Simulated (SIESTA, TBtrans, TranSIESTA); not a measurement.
# 9 atomic layers of GaP(001), P-terminated, between Fe(100) leads: electron transport, part 3 of 4

How much does the conductance of 9 atomic layers of GaP(001), P-terminated, between Fe(100) leads change when one lead's moments are turned? The current runs along the third cell vector; the first and last atoms are layers of the leads.

SIESTA 5.4.2, TranSIESTA 5.4.2 and TBtrans 5.4.2; LDA, numerical atomic orbitals (SZP), PseudoDojo norm-conserving files converted to PSML; Green functions with half-infinite leads (the session's first sound run).

So far. Step 2 (One principal layer of the lead): SIESTA lists orbital radii in bohr. The longest on the lead's atoms, 6.52 bohr, is 3.45 Å, so two such orbitals overlap up to 6.90 Å; the nearest atoms of layers two apart are 10.11 Å apart. The projectors of the pseudopotentials let the Hamiltonian reach a little farther than the overlap. Step 3 (Self-consistent junction, 0 V, case parallel): The open region is not held to a fixed charge; it ends 0.0013 electron over neutrality, which is small.

**4. T(E) at 0 V, case parallel**

This step: LDA, numerical atomic orbitals (SZP), PseudoDojo norm-conserving files converted to PSML; open system by non-equilibrium Green functions (TBtrans 5.4.2).

With the Hamiltonian fixed, the transmission follows on an energy grid along the real axis; no further self-consistency is needed.

Input file TBT.fdf:

```
TS.Voltage 0 eV
%block TBT.k
  12 0 0 0.0
  0 12 0 0.0
  0 0 1 0.0
%endblock TBT.k
%block TBT.Contour.line
  from -1.02 eV to 1.02 eV
  delta 0.04 eV
  method mid-rule
%endblock TBT.Contour.line
TBT.T.Bulk true
TBT.DOS.Gf true
TBT.T.Eig 0
TBT.Elecs.Eta 0.0001 eV
%include DEV.fdf
```

Run with:

```bash
$ OMP_NUM_THREADS=1 mpirun -n 4 tbtrans TBT.fdf > parallel.tbt0.out
```

Log:

```text
[set-up: chosen lines alone; mixer, timer, moment and ruler lines and repeats of a warning are left out throughout]
                           *  WELCOME TO TBtrans  *
reinit: Reading from file TBT.fdf
reinit: System Label: DEV
tbt: Number of transport k-points = 74
tbt: Electronic temperature (reference)             =  300.0000 K
tbt: No applied bias
tbt:           >> Electrodes <<
tbt: >> Left
tbt:   Chemical shift                               =    0.000000 eV
tbt:   Electronic temperature                       =  300.000000 K
tbt:   Electrode self-energy imaginary Eta          =  0.1000E-03 eV
tbt: >> Right
tbt:   Chemical shift                               =    0.000000 eV
tbt:   Electronic temperature                       =  300.000000 K
tbt:   Electrode self-energy imaginary Eta          =  0.1000E-03 eV
ts:              >> TBtrans contour <<
 Left principal cell is perfect!
 Right principal cell is perfect!
Region (19): [A]-device
  [ 13 -- 31 ]
  [ 1 -- 12 ]
  [ 13 -- 18 ]
  [ 32 -- 43 ]
  [ 24 -- 31 ]
Region (3): [TRI] device region
tbt: [memory] sum of electrode and sparse: 14.098 MB
tbt: Estimated file size of DEV.TBT_UP.nc: 7.870 MB
[...]
Currents (ensure entire Fermi function window):
Left -> Right, V [V] / I [A]:  0.00000     V /  0.00000     A
Left -> Right, V [V] / P [W]:  0.00000     V /  0.00000     W
[...]
tbt: Estimated file size of DEV.TBT_DN.nc: 7.870 MB
[...]
Currents (ensure entire Fermi function window):
Left -> Right, V [V] / I [A]:  0.00000     V /  0.00000     A
Left -> Right, V [V] / P [W]:  0.00000     V /  0.00000     W
```

Elapsed: 20 min, on 4 MPI ranks of Intel Xeon Platinum 8259CL at 2.50GHz (Skylake/Cascade Lake), shared host; peak memory 0.31 GiB.

This step gave:

```yaml
transmission_of_spin_up: 0.05635
transmission_of_spin_down: 0.06790
open_channels_spin_up: 4.273
open_channels_spin_down: 1.346
conductance: 0.06205 G₀
conductance_per_area: 3.00e13 S/m²
```

Each spin. The transmission by energy, zero at the Fermi level:

```
energy (eV)      up     down
     -1.000  0.0645   0.0139
     -0.960  0.0593   0.0137
     -0.880  0.0551   0.0112
     -0.840  0.0499   0.0249
     -0.800  0.0434   0.0148
     -0.720  0.0305   0.0207
     -0.680  0.0432   0.0133
     -0.640  0.0529   0.0112
     -0.560  0.0606   0.0106
     -0.520  0.0567   0.0136
     -0.440  0.0547   0.0246
     -0.400  0.0605   0.0373
     -0.360  0.0587   0.0246
     -0.280  0.0478   0.0116
     -0.240  0.0534   0.0115
     -0.200  0.0466   0.0220
     -0.120  0.0511    0.147
     -0.080  0.0560   0.0678
     -0.040  0.0603   0.0649
      0.000  0.0564   0.0679
      0.040  0.0554   0.0569
      0.080  0.0563   0.0850
      0.120  0.0562   0.0816
      0.200  0.0482   0.0648
      0.240  0.0428    0.117
      0.280  0.0452    0.126
      0.360  0.0507   0.0154
      0.400  0.0745  0.00960
      0.440  0.0616  0.00687
      0.520  0.0753  0.00860
      0.560  0.0833  0.00567
      0.640  0.0883  0.00350
      0.680   0.110  0.00437
      0.720   0.107  0.00687
      0.800   0.179   0.0175
      0.840   0.166   0.0260
      0.880   0.164   0.0339
      0.960   0.156   0.0645
      1.000   0.164   0.0777
```

At the mean Fermi level; k in fractions of b1, b2. Transmission by k, spin up, the first 40 of 74 rows:

| k1 | k2 | weight | t |
| --- | --- | --- | --- |
| -0.4167 | 0 | 0.01389 | 0.07642 |
| -0.3333 | 0 | 0.01389 | 0.08117 |
| -0.25 | 0 | 0.01389 | 0.2493 |
| -0.1667 | 0 | 0.01389 | 0.09313 |
| -0.08333 | 0 | 0.01389 | 0.1342 |
| 0 | 0 | 0.006944 | 0.5914 |
| 0.5 | 0 | 0.006944 | 0.06794 |
| -0.4167 | 0.08333 | 0.01389 | 0.03668 |
| -0.3333 | 0.08333 | 0.01389 | 0.06547 |
| -0.25 | 0.08333 | 0.01389 | 0.1391 |
| -0.1667 | 0.08333 | 0.01389 | 0.1219 |
| -0.08333 | 0.08333 | 0.01389 | 0.2187 |
| 0 | 0.08333 | 0.01389 | 0.1324 |
| 0.08333 | 0.08333 | 0.01389 | 0.2187 |
| 0.1667 | 0.08333 | 0.01389 | 0.1219 |
| 0.25 | 0.08333 | 0.01389 | 0.1391 |
| 0.3333 | 0.08333 | 0.01389 | 0.06547 |
| 0.4167 | 0.08333 | 0.01389 | 0.03668 |
| 0.5 | 0.08333 | 0.01389 | 0.02248 |
| -0.4167 | 0.1667 | 0.01389 | 0.003976 |
| -0.3333 | 0.1667 | 0.01389 | 0.007016 |
| -0.25 | 0.1667 | 0.01389 | 0.02181 |
| -0.1667 | 0.1667 | 0.01389 | 0.03566 |
| -0.08333 | 0.1667 | 0.01389 | 0.1237 |
| 0 | 0.1667 | 0.01389 | 0.09474 |
| 0.08333 | 0.1667 | 0.01389 | 0.1237 |
| 0.1667 | 0.1667 | 0.01389 | 0.03566 |
| 0.25 | 0.1667 | 0.01389 | 0.02181 |
| 0.3333 | 0.1667 | 0.01389 | 0.007016 |
| 0.4167 | 0.1667 | 0.01389 | 0.003976 |
| 0.5 | 0.1667 | 0.01389 | 0.002539 |
| -0.4167 | 0.25 | 0.01389 | 0.008107 |
| -0.3333 | 0.25 | 0.01389 | 0.02175 |
| -0.25 | 0.25 | 0.01389 | 0.01162 |
| -0.1667 | 0.25 | 0.01389 | 0.02155 |
| -0.08333 | 0.25 | 0.01389 | 0.1409 |
| 0 | 0.25 | 0.01389 | 0.2476 |
| 0.08333 | 0.25 | 0.01389 | 0.1409 |
| 0.1667 | 0.25 | 0.01389 | 0.02155 |
| 0.25 | 0.25 | 0.01389 | 0.01162 |

Mulliken DOS an atom, spin up over height of the atomic layer and energy from the Fermi level.

Ten even steps from '0' (0.01 states/eV) to '9' (2.66 states/eV), each cell a mean:
```
00000000000000
00000000000000
01100000001000
00000000000000
00000000000000
00000000000000
11000000000100
11000000000111
11000000000112
21000000000122
22000000000122
32000000000232
32000000000232
32000000000232
33000000000332
33000000000332
44000000000442
55000000000553
85000000000576
85000000000589
63000000000368
63000000000368
```
Columns: height of the atomic layer (Å) from 9.20 to 27.1; rows upwards: energy from the Fermi level (eV) from -1 to 1.

At the mean Fermi level; k in fractions of b1, b2. Transmission by k, spin down, the first 40 of 74 rows:

| k1 | k2 | weight | t |
| --- | --- | --- | --- |
| -0.4167 | 0 | 0.01389 | 0.001081 |
| -0.3333 | 0 | 0.01389 | 0.2226 |
| -0.25 | 0 | 0.01389 | 0.05876 |
| -0.1667 | 0 | 0.01389 | 0.1715 |
| -0.08333 | 0 | 0.01389 | 0.813 |
| 0 | 0 | 0.006944 | 0.131 |
| 0.5 | 0 | 0.006944 | 1.92e-8 |
| -0.4167 | 0.08333 | 0.01389 | 0.001716 |
| -0.3333 | 0.08333 | 0.01389 | 0.06602 |
| -0.25 | 0.08333 | 0.01389 | 0.07581 |
| -0.1667 | 0.08333 | 0.01389 | 0.07868 |
| -0.08333 | 0.08333 | 0.01389 | 0.005349 |
| 0 | 0.08333 | 0.01389 | 0.8074 |
| 0.08333 | 0.08333 | 0.01389 | 0.005349 |
| 0.1667 | 0.08333 | 0.01389 | 0.07868 |
| 0.25 | 0.08333 | 0.01389 | 0.07581 |
| 0.3333 | 0.08333 | 0.01389 | 0.06602 |
| 0.4167 | 0.08333 | 0.01389 | 0.001716 |
| 0.5 | 0.08333 | 0.01389 | 2.29e-9 |
| -0.4167 | 0.1667 | 0.01389 | 2.24e-4 |
| -0.3333 | 0.1667 | 0.01389 | 1.02e-4 |
| -0.25 | 0.1667 | 0.01389 | 0.3222 |
| -0.1667 | 0.1667 | 0.01389 | 0.01315 |
| -0.08333 | 0.1667 | 0.01389 | 0.08026 |
| 0 | 0.1667 | 0.01389 | 0.1705 |
| 0.08333 | 0.1667 | 0.01389 | 0.08026 |
| 0.1667 | 0.1667 | 0.01389 | 0.01315 |
| 0.25 | 0.1667 | 0.01389 | 0.3222 |
| 0.3333 | 0.1667 | 0.01389 | 1.02e-4 |
| 0.4167 | 0.1667 | 0.01389 | 2.24e-4 |
| 0.5 | 0.1667 | 0.01389 | 2.07e-9 |
| -0.4167 | 0.25 | 0.01389 | 6.58e-4 |
| -0.3333 | 0.25 | 0.01389 | 2.57e-4 |
| -0.25 | 0.25 | 0.01389 | 0.01793 |
| -0.1667 | 0.25 | 0.01389 | 0.3255 |
| -0.08333 | 0.25 | 0.01389 | 0.07511 |
| 0 | 0.25 | 0.01389 | 0.05899 |
| 0.08333 | 0.25 | 0.01389 | 0.07511 |
| 0.1667 | 0.25 | 0.01389 | 0.3255 |
| 0.25 | 0.25 | 0.01389 | 0.01793 |

Mulliken DOS an atom, spin down over height of the atomic layer and energy from the Fermi level.

Values in states/eV, 22 rows by 14 columns, each cell a mean:
```
1.11 0.95 0.10 0.11 0.06 0.05 0.04 0.05 0.06 0.11 0.10 0.95 1.11 1.29
0.89 0.80 0.07 0.07 0.05 0.03 0.03 0.03 0.05 0.07 0.07 0.80 0.89 1.07
0.65 0.67 0.05 0.05 0.03 0.02 0.02 0.02 0.03 0.05 0.06 0.67 0.66 0.84
0.42 0.54 0.04 0.03 0.02 0.01 0.01 0.01 0.02 0.03 0.04 0.54 0.42 0.61
0.28 0.48 0.04 0.03 0.01 0.01 0.01 0.01 0.01 0.03 0.04 0.48 0.28 0.47
0.22 0.54 0.07 0.04 0.02 0.01 0.01 0.01 0.02 0.04 0.07 0.54 0.21 0.39
0.17 0.44 0.06 0.03 0.02 0.01 0.01 0.02 0.04 0.04 0.12 0.92 0.22 0.43
0.22 0.66 0.18 0.11 0.11 0.02 0.05 0.02 0.11 0.11 0.17 0.62 0.21 0.27
0.29 1.01 0.34 0.22 0.19 0.04 0.10 0.04 0.19 0.22 0.34 1.01 0.28 0.26
0.25 0.94 0.27 0.18 0.08 0.02 0.04 0.02 0.08 0.19 0.29 1.08 0.27 0.31
0.25 0.99 0.28 0.19 0.07 0.02 0.04 0.02 0.07 0.19 0.28 0.99 0.25 0.22
0.25 1.12 0.19 0.16 0.08 0.01 0.04 0.01 0.08 0.16 0.19 1.12 0.25 0.25
0.58 2.07 0.28 0.23 0.11 0.01 0.05 0.01 0.11 0.23 0.28 2.08 0.58 0.31
0.49 1.03 0.18 0.10 0.04 0.01 0.02 0.01 0.04 0.10 0.18 1.03 0.49 0.20
0.43 0.73 0.17 0.09 0.05 0.01 0.02 0.01 0.05 0.09 0.17 0.72 0.43 0.22
0.43 0.64 0.17 0.12 0.03 0.01 0.02 0.01 0.03 0.12 0.17 0.63 0.43 0.29
0.50 0.58 0.13 0.08 0.03 0.01 0.02 0.01 0.03 0.08 0.13 0.59 0.53 0.51
0.57 0.57 0.10 0.05 0.03 0.01 0.02 0.01 0.03 0.05 0.10 0.56 0.59 0.66
0.71 0.69 0.10 0.05 0.03 0.01 0.02 0.01 0.03 0.05 0.10 0.68 0.75 0.80
0.80 0.80 0.11 0.05 0.03 0.01 0.02 0.01 0.03 0.05 0.11 0.79 0.84 0.94
0.89 0.82 0.11 0.04 0.03 0.01 0.02 0.01 0.03 0.04 0.10 0.80 0.93 1.03
0.99 0.89 0.11 0.04 0.03 0.01 0.02 0.01 0.03 0.04 0.11 0.87 1.05 1.11
```
Columns: height of the atomic layer (Å) from 9.20 to 27.1; rows upwards: energy from the Fermi level (eV) from -1 to 1.

Each spin. Table of open channels of the lead by energy, zero at the Fermi level:

```csv
energy (eV),up,down
-1.000,5.23,5.23
-0.920,4.82,5.07
-0.880,5.01,4.90
-0.800,5.23,4.32
-0.720,5.17,4.24
-0.640,5.12,3.63
-0.600,4.87,3.34
-0.520,4.84,2.54
-0.440,4.56,1.98
-0.360,4.56,1.85
-0.320,4.70,1.85
-0.240,4.22,1.73
-0.160,4.19,1.65
-0.120,4.27,1.59
-0.040,4.08,1.48
0.000,4.27,1.35
0.040,4.35,1.46
0.120,3.83,1.68
0.160,3.75,1.68
0.240,3.00,1.86
0.320,2.75,1.78
0.360,2.50,1.78
0.440,2.26,2.22
0.520,2.16,2.41
0.600,2.21,2.86
0.640,2.21,2.88
0.720,2.27,3.58
0.800,2.27,4.33
0.880,2.38,4.55
0.920,2.38,4.69
1.000,2.44,5.21
```

Each spin; device region. Density of states against energy, zero at the Fermi level; read off at these points; values in states/eV:

```csv
energy (eV),up,down
-1.000,15.9,10.2
-0.920,15.1,9.55
-0.800,19.4,8.35
-0.760,22.7,8.95
-0.720,20.3,8.29
-0.600,13.4,6.12
-0.520,12.4,6.12
-0.440,9.92,5.05
-0.320,9.55,6.64
-0.240,9.30,5.80
-0.160,8.43,8.06
-0.040,8.01,6.07
0.000,8.31,5.31
0.040,7.62,6.47
0.160,6.40,7.83
0.240,4.82,7.77
0.320,4.62,3.73
0.440,3.15,3.25
0.520,2.96,3.88
0.600,2.58,4.02
0.720,2.81,5.71
0.800,4.21,7.50
0.920,2.70,10.0
1.000,2.65,12.3
```

The conductance is 0.0620 G0. By hand: With G0 = 2e²/h = 77.48 µS, G = 0.0620 × 77.48 µS = 4.81 µS, a resistance of 208 kΩ a cell. Per area that is a resistance of 0.0333 Ω µm².

**5. The second electrode, moments turned, case antiparallel**

This step: LDA, numerical atomic orbitals (SZP), PseudoDojo norm-conserving files converted to PSML; periodic bulk run (SIESTA 5.4.2).

System of this step: principal layer of the right lead, moments turned. The cell holds 12 atoms: 12 Fe. Cell: a = 4.002 Å, b = 4.002 Å, c = 8.490 Å, α = 90.0°, β = 90.0°, γ = 90.0°. The structure's axis is c.

With opposed moments the two leads differ, so the upper one needs an electrode run of its own, started with the moments turned.

Input file ELECR.fdf:

```
SystemLabel ELECR
NumberOfAtoms 12
NumberOfSpecies 3
%block ChemicalSpeciesLabel
  1 26 Fe
  2 15 P
  3 31 Ga
%endblock ChemicalSpeciesLabel
LatticeConstant 1.0 Ang
%block LatticeVectors
  4.002224 0.000000 0.000000
  0.000000 4.002224 0.000000
  0.000000 0.000000 8.490000
%endblock LatticeVectors
AtomicCoordinatesFormat Ang
%block AtomicCoordinatesAndAtomicSpecies
  0.000000 0.000000 0.707500 1
  2.001112 2.001112 0.707500 1
  2.001112 0.000000 2.122500 1
  0.000000 2.001112 2.122500 1
  0.000000 0.000000 3.537500 1
  2.001112 2.001112 3.537500 1
  2.001112 0.000000 4.952500 1
  0.000000 2.001112 4.952500 1
  0.000000 0.000000 6.367500 1
  2.001112 2.001112 6.367500 1
  2.001112 0.000000 7.782500 1
  0.000000 2.001112 7.782500 1
%endblock AtomicCoordinatesAndAtomicSpecies
%block DM.InitSpin
  1 -2.50
  2 -2.50
  3 -2.50
  4 -2.50
  5 -2.50
  6 -2.50
  7 -2.50
  8 -2.50
  9 -2.50
  10 -2.50
  11 -2.50
  12 -2.50
%endblock DM.InitSpin
XC.Functional LDA
XC.Authors PW92
PAO.BasisSize SZP
PAO.EnergyShift 0.01 Ry
PAO.SplitNorm 0.15
Mesh.Cutoff 300 Ry
ElectronicTemperature 300 K
Spin polarized
MaxSCFIterations 200
SCF.MustConverge true
SCF.DM.Tolerance 0.0001
SCF.H.Tolerance 0.001 eV
SCF.Mixer.Method Pulay
SCF.Mixer.Weight 0.05
SCF.Mixer.History 10
WriteMullikenPop 1
%block kgrid.MonkhorstPack
  6 0 0 0.0
  0 6 0 0.0
  0 0 12 0.0
%endblock kgrid.MonkhorstPack
Diag.ParallelOverK true
TS.HS.Save true
TS.DE.Save true
```

Run with:

```bash
$ OMP_NUM_THREADS=1 mpirun -n 4 siesta ELECR.fdf > antiparallel.lead2.out
```

Log:

```text
[set-up: chosen lines alone; mixer, timer, moment and ruler lines and repeats of a warning are left out throughout]
                           *  WELCOME TO SIESTA  *
reinit: Reading from file ELECR.fdf
reinit: System Label: ELECR
Semicore shell(s) with  8 electrons included in the valence for Fe
Semicore shell(s) with 10 electrons included in the valence for Ga
# WARNING: This information might be incomplete!
siesta: System type = bulk
initatomlists: Number of atoms, orbitals, and projectors:     12   156   216
redata: Spin configuration                          = collinear
redata: Mesh Cutoff                                 =   300.0000 Ry
redata: Max. number of SCF Iter                     =      200
Total number of electrons:   192.000000
siesta: k-grid: Number of k-points = 240
Attempting to read DM from file... Failed...
InitMesh: MESH = 48 x 48 x 90 = 207360
InitMesh: Mesh cutoff (required, used) =   300.000   310.579 Ry
[...]
iscf     Eharris(eV)        E_KS(eV)     FreeEng(eV)     dDmax    Ef(eV) dHmax(eV)
   scf:    1   -40806.938077   -40867.228611   -40867.249603  0.892436 -2.426901  6.960410
   scf:    2   -40871.279368   -40869.283731   -40869.305394  0.015385 -2.649530  6.248592
   scf:    3   -40880.724214   -40877.762590   -40877.790825  0.115674 -4.573122  0.364078
   scf:    4   -40877.848478   -40877.817742   -40877.845313  0.006258 -4.458700  0.126141
   scf:    5   -40877.887997   -40877.854292   -40877.878682  0.013098 -4.366631  0.210946
   scf:    6   -40877.861073   -40877.857735   -40877.881958  0.000575 -4.373612  0.174552
   scf:    7   -40877.871518   -40877.867502   -40877.891647  0.003557 -4.425974  0.019971
   scf:    8   -40877.867087   -40877.867304   -40877.891554  0.000573 -4.422656  0.008148
   scf:    9   -40877.868479   -40877.867855   -40877.891830  0.001086 -4.417375  0.006869
   scf:   10   -40877.867953   -40877.867903   -40877.891835  0.000190 -4.416171  0.007745
   scf:   11   -40877.868054   -40877.867972   -40877.891779  0.000557 -4.412636  0.014713
   scf:   12   -40877.867874   -40877.867926   -40877.891849  0.000566 -4.417502  0.001414
   scf:   13   -40877.867915   -40877.867921   -40877.891849  0.000028 -4.417933  0.000384
SCF Convergence by DM+H criterion
max |DM_out - DM_in|         :     0.0000282293
max |H_out - H_in|      (eV) :     0.0003838142
SCF cycle converged after 13 iterations
[...]
siesta: E_KS(eV) =           -40877.8679
[...]
Max    0.000000    constrained
[...]
siesta: Final energy (eV):
siesta:  Band Struct. =   -6903.850882
siesta:       Kinetic =   18905.332657
siesta:       Hartree =   10071.047466
siesta:         Edftu =       0.000000
siesta:       Eso     =       0.000000
siesta:    Ext. field =       0.000000
siesta:         Exch. =   -5308.667456
siesta:         Corr. =    -443.496565
siesta:     Bulk bias =       0.000000
siesta:   Exch.-corr. =   -5752.164021
siesta:  Ion-electron =  -40140.818497
siesta:       Ion-ion =  -23961.265527
siesta:       Ekinion =       0.000000
siesta: D3 dispersion =       0.000000
siesta:         Total =  -40877.867921
siesta:         Fermi =      -4.417933
[...]
WARNING: BASIS_ENTHALPY and BASIS_HARRIS_ENTHALPY files are deprecated. They will be removed in future releases.
[...]
Mulliken Atomic Populations:
Atom #   charge [q] valence [e]      Sz [e]  Species
     1     0.000000   16.000000   -2.106598  Fe
     2     0.000000   16.000000   -2.106598  Fe
     3     0.000000   16.000000   -2.106598  Fe
     4     0.000000   16.000000   -2.106598  Fe
     5     0.000000   16.000000   -2.106598  Fe
     6     0.000000   16.000000   -2.106598  Fe
     7    -0.000000   16.000000   -2.106598  Fe
     8    -0.000000   16.000000   -2.106598  Fe
     9    -0.000000   16.000000   -2.106598  Fe
    10    -0.000000   16.000000   -2.106598  Fe
    11    -0.000000   16.000000   -2.106598  Fe
    12    -0.000000   16.000000   -2.106598  Fe
-------------------------------------------
 Total     0.000000              -25.279182
[...]
Job completed
Job completed
```

The job ended after 88 s (4 MPI ranks; peak memory 0.89 GiB).

Numbers from this step:

- orbitals: 156

Mulliken moment by atom:

```csv
atom,Mulliken moment (μB)
Fe1,-2.11
Fe2,-2.11
Fe3,-2.11
Fe4,-2.11
Fe5,-2.11
Fe6,-2.11
Fe7,-2.11
Fe8,-2.11
Fe9,-2.11
Fe10,-2.11
Fe11,-2.11
Fe12,-2.11
```

(Continued in part 4 of 4.)

[Logs are printed without paths, hosts, clocks, repeated set-up lines and the standing remarks that a program may print on its own settings, such as how far it seeks lower states.]

[Hosts, paths, dates, database ids (printed as entryN), source tags and the programs' standing remarks are cut or masked in the printed files.]

[The hand estimate by Mott's formula is printed only where it lies within 25 % of the full integral.]
